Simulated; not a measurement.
# SnCl2 (model cell, started as CdI2 type): following an unstable mode, part 3 of 3

Aim: this structure of SnCl2 (model cell, started as CdI2 type) is to be tested for unstable modes, and one is followed downhill.

DFT PBEsol, scalar-relativistic, plane waves, PAW.

So far. Step 4 (The mode frozen in, largest atomic shift 0.32 Å): The run ends at a pressure of -0.16 GPa, with forces up to 0.091 eV/Å. Step 5 (Energy along the mode, all amplitudes (two of the runs …): The lowest of the steps tried is at 0.32 Å, 1.99 meV/atom below the parent; the bottom of the well need not coincide with a step.

The structure was built from a prototype and need not be the compound's stable phase.

### 6. Relaxing from the distorted cell (continued)

Step by step (22 of 43):

```
step  energy less that of the first step (eV)  largest force component (eV/Å)  pressure (GPa)  volume (Å³)
   1                                   0.0000                          0.0910           -0.16       284.14
   3                                  -0.0296                          0.0635            0.11       287.75
   5                                  -0.0514                          0.0253            0.01       288.26
   7                                  -0.0601                          0.0866            0.10       287.28
   9                                  -0.0546                          0.1830            0.18       274.85
  11                                  -0.0922                          0.0208           -0.02       276.48
  13                                  -0.0976                          0.0301           -0.01       268.25
  15                                  -0.1001                          0.0103            0.04       263.96
  17                                  -0.0979                          0.0938            0.07       255.22
  19                                  -0.1001                          0.0955            0.00       253.74
  21                                  -0.1015                          0.0388            0.00       257.83
  23                                  -0.1021                          0.0130            0.06       255.86
  25                                  -0.1027                          0.0107           -0.08       254.98
  27                                  -0.1049                          0.0203            0.08       250.06
  29                                  -0.0978                          0.1088           -0.10       245.07
  31                                  -0.1092                          0.0848           -0.02       247.93
  33                                  -0.1126                          0.0075            0.05       245.83
  35                                  -0.1131                          0.0083            0.01       246.67
  37                                  -0.1132                          0.0021           -0.01       246.75
 39*                                  -0.1168                          0.0006            0.01       246.71
  41                                  -0.1170                          0.0114            0.01       246.68
 43*                                  -0.1171                          0.0014            0.00       246.71
```

Relaxation steps marked * repeat the geometry before them on a plane-wave basis chosen anew for their cell, so energy and pressure can jump there. Other such steps can lie between the rows shown. Relaxation steps 9, 17, 19, 20, 21, 24, 29, 30 were tried and not accepted.

Forces are held to the 4 operations that the run works with; a distortion that breaks them can't arise in this run.

| cell as run | before | after | change |
| --- | --- | --- | --- |
| a (Å) | 4.204 | 4.383 | +4.2 % |
| b (Å) | 6.187 | 5.166 | -16.5 % |
| c (Å) | 11.124 | 11.828 | +6.3 % |
| α (°) | 90.00 | 69.99 | -22.2 % |
| β (°) | 79.11 | 79.32 | +0.3 % |
| volume (Å³/atom) | 31.57 | 27.41 | -13.2 % |

The atoms that moved most (Å, as changes of fractional coordinates times the final cell):

```
atom     dx      dy      dz  length
 Cl4  0.000  -0.632  -0.479   0.793
 Cl8  0.000   0.632   0.479   0.793
 Cl7  0.000   0.587  -0.497   0.770
 Cl5  0.000  -0.587   0.497   0.770
 Sn3  0.000   0.020  -0.683   0.684
 Sn2  0.000  -0.020   0.683   0.684
 Cl9  0.000   0.138   0.311   0.340
 Cl6  0.000  -0.138  -0.311   0.340
```

The relaxed structure:

```xyz
9
Lattice="-4.3830 0.0000 0.0000 0.0000 -1.0238 -5.0634 -2.1915 -11.4820 -1.8077" Properties=species:S:1:pos:R:3 pbc="T T T"
Sn   -2.1915   -3.8273   -0.6026
Sn    0.0000   -0.0237    0.8106
Sn   -4.3830   -7.6310   -2.0157
Cl   -4.3830   -6.6940   -5.2220
Cl   -2.1915   -2.7840   -3.4708
Cl   -2.1915   -9.5211   -5.5505
Cl   -2.1915   -5.8945   -2.7977
Cl   -4.3830   -1.9845   -1.0465
Cl   -4.3830  -10.6394   -2.5257
```

This step gave:

```
pressure          : 6.26e-4 GPa
gap on the k-mesh : 2.765 eV
volume per atom   : 27.41 Å³
```

ELF in the ac plane of the conventional cell at fractional y = 0.000, with atoms of Sn and Cl within 0.2 Å of it. It is the smooth field of the valence electrons, not physical close to the nuclei.

Ten even steps from '0' (0.00) to '9' (0.88), each cell a mean:
```
03798899830000268999730000133100332000001355
02689998410001599999851000123323321000000011
01467874112212799779961000122333223332100000
00123211245422798469950024442222258886410000
00000013444432699889720368986212699998620000
00000024322342489998411699999503898799720011
00000134100242247874103897689614895489610145
00000123100232113321015996589513898898411589
00000123212331000000015898898402799986114899
00012332233320000000014799986211367752027986
00257875322100000000002467642222222210048974
01589998620000000000000112112333321000048998
03798789840000001222000000123211332000037999
03897479841000025776410000133000232000014789
```
Columns run along a (16.0 Å, from fractional 0.00 to 0.73 of the cell), rows up along c (5.2 Å), edges of the conventional cell, whose origin can differ from the input's. Atoms in or near the plane, at fractional coordinates: Sn at (0.50, 0.00), Sn at (0.16, 0.48), Cl at (0.09, 0.02), Cl at (0.43, 0.47), Cl at (0.71, 0.25), Cl at (0.57, 0.53), Cl at (0.29, 0.75).

Electrostatic potential energy in the ac plane of the conventional cell at fractional y = 0.000, with atoms of Sn and Cl within 0.2 Å of it. With pseudopotentials it is smooth inside the atoms' cores, unlike the true potential.

Ten even steps from '0' (-45 eV) to '9' (10 eV), each cell a mean:
```
99851016999999999889999999975999678999999999
99986568999999996336999999986676689999999999
99999999999999972003899999988667899999999999
99999999988899961002899999999888998899999999
99999998766689973115899998889999975468999999
99999987677678997678999974248999840027999999
99999985899768999999999840016999720017999999
99999985899768999999999820016999830038999998
99999986687579999999999851148999975589999853
99999987656789999999999987789999999999999610
99999888888899999999999999999888899999998400
99986457999999999999999999997655689999999610
99961005899999999999999999986798678999999866
99840004899999999999999999975999768999999999
```
Columns run along a (16.0 Å, from fractional 0.00 to 0.73 of the cell; values clipped at the 3rd and 97th percentile), rows up along c (5.2 Å), edges of the conventional cell, whose origin can differ from the input's. Atoms in or near the plane, at fractional coordinates: Sn at (0.50, 0.00), Sn at (0.16, 0.48), Cl at (0.09, 0.02), Cl at (0.43, 0.47), Cl at (0.71, 0.25), Cl at (0.57, 0.53), Cl at (0.29, 0.75).

Valence density in the ac plane of the conventional cell at fractional y = 0.000, with atoms of Sn and Cl within 0.2 Å of it. It is the smooth field of the valence electrons, not physical close to the nuclei.

Values in units of 1e0 e/Å³, 8 rows by 16 columns, each cell a mean:
```
0.1 1.1 1.1 0.1 0.0 0.2 0.8 0.2 0.0 0.1 2.7 4.5 0.2 0.0 0.0 0.0
0.0 0.2 0.2 0.1 0.1 0.7 1.3 0.7 0.0 0.1 0.3 0.4 0.2 0.1 0.0 0.0
0.0 0.0 0.1 0.6 0.3 0.7 1.4 0.5 0.1 0.5 0.3 0.2 1.0 0.6 0.0 0.0
0.0 0.0 0.5 6.9 1.3 0.2 0.5 0.1 0.5 1.4 0.7 0.3 1.1 1.1 0.1 0.1
0.0 0.0 0.7 7.3 1.1 0.1 0.1 0.0 0.6 1.3 0.7 0.3 1.3 0.7 0.1 0.6
0.0 0.1 0.3 0.7 0.2 0.0 0.0 0.0 0.2 0.7 0.2 0.2 0.3 0.1 0.2 1.2
0.1 0.7 0.9 0.1 0.0 0.0 0.0 0.0 0.0 0.1 0.4 0.9 0.1 0.0 0.2 1.3
0.1 1.1 1.1 0.2 0.0 0.0 0.1 0.0 0.0 0.1 3.2 6.7 0.2 0.0 0.1 0.4
```
Columns run along a (16.0 Å, from fractional 0.00 to 0.73 of the cell), rows up along c (5.2 Å), edges of the conventional cell, whose origin can differ from the input's. Atoms in or near the plane, at fractional coordinates: Sn at (0.50, 0.00), Sn at (0.16, 0.48), Cl at (0.09, 0.02), Cl at (0.43, 0.47), Cl at (0.71, 0.25), Cl at (0.57, 0.53), Cl at (0.29, 0.75).

The distorted start has space group C2/m; the relaxation ends in C2/m.

### 7. The phases reached

The phases reached along the modes that were followed are set side by side.

Energies are those of the first relaxation, on the mesh of the frozen mode; space group, volume and gap are those of the last relaxation. Phases, by row:

| mode frozen in | space group | energy from parent (meV/atom) | volume (Å³/atom) | gap on mesh (eV) | lowest zone-centre optical mode (cm⁻¹) | largest shift (Å) |
| --- | --- | --- | --- | --- | --- | --- |
| parent | P-3m1 | 0 | 31.57 | 2.037 | – | – |
| q = (0.333, 0.333, 0), 74i cm⁻¹ | P-3 | -34.22 | 26.57 | 2.263 | – | 0.557 |
| q = (0, 0.333, 0), 31i cm⁻¹ | C2/m | -15 | 27.41 | 2.765 | – | 0.994 |

### 8. What came out

- unstable mode of the parent: q = (0, 0.333, 0), 31i cm⁻¹
- depth at the lowest point sampled: 1.99 meV/atom
- largest atomic shift at that point: 0.32 Å
- space group reached (within 0.01 Å): C2/m
- energy gained over the parent (first relaxation, on the mesh of the frozen mode): 15.0 meV/atom
- volume per atom, phase reached: 27.4 Å³
- gap on the k-mesh, phase reached: 2.76 eV

In words: Along this mode the structure falls into C2/m, 15.0 meV/atom below the parent. At the parent's cell the well is 1.989 meV/atom deep on the steps tried, with its lowest point at a shift of 0.32 Å. Relaxing atoms and cell changes the gain by +13.01 meV/atom against the lowest step (energies at zero smearing). Most of the total comes from this relaxation. The modes of the phase reached were not computed on this path. Of the 2 patterns followed to their end from this parent, this one ends 19.2 meV/atom above the lowest, P-3. Each path keeps the symmetry of its pattern, so a lower phase may lie along a pattern not tried. The program warns that the interpolation holds no quadrupole term, so branches close to Γ can be off in this crystal. The volume moved by more than a tenth on the k mesh of the start, so the energy gain is rough. Spin-orbit coupling is left out, which can matter for the heavy elements here. The starting cell was built on a prototype and not taken from a measurement, so the phase need not exist.

Wall times in the study that this comes from, which may hold more runs than are used here (PBEsol, SnCl2, cutoff 420 eV), all on 4 threads of Arm Neoverse V1, shared host:

| run | atoms | k-mesh | q-mesh | runs | wall time |
| --- | --- | --- | --- | --- | --- |
| SCF | 3 | 6×6×4 | – | 1 | 1.6 s |
| cell relaxation | 3 | 6×6×4 | – | 1 | 2.9 s |
| cell relaxation | 3 | 9×9×4 | – | 2 | 7.8 to 13 s each |
| DFPT phonons and Raman tensors | 3 | 9×9×4 | – | 1 | 6.1 min |
| DFPT phonons | 3 | 9×9×4 | 3×3×2 | 1 | 2.8 min |
| SCF | 9 | 4×6×6 | – | 8 | 6 to 7.2 s each |
| cell relaxation | 9 | 4×6×6 | – | 1 | 2.3 min |
| SCF | 9 | 6×4×6 | – | 8 | 10 to 12 s each |
| cell relaxation | 9 | 6×4×6 | – | 1 | 11 min |

[Logs are printed without paths, hosts, clocks, repeated set-up lines and the standing remarks that a program may print on its own settings, such as how far it seeks lower states.]

[Hosts, paths, dates, database ids (printed as entryN), source tags and the programs' standing remarks are cut or masked in the printed files.]
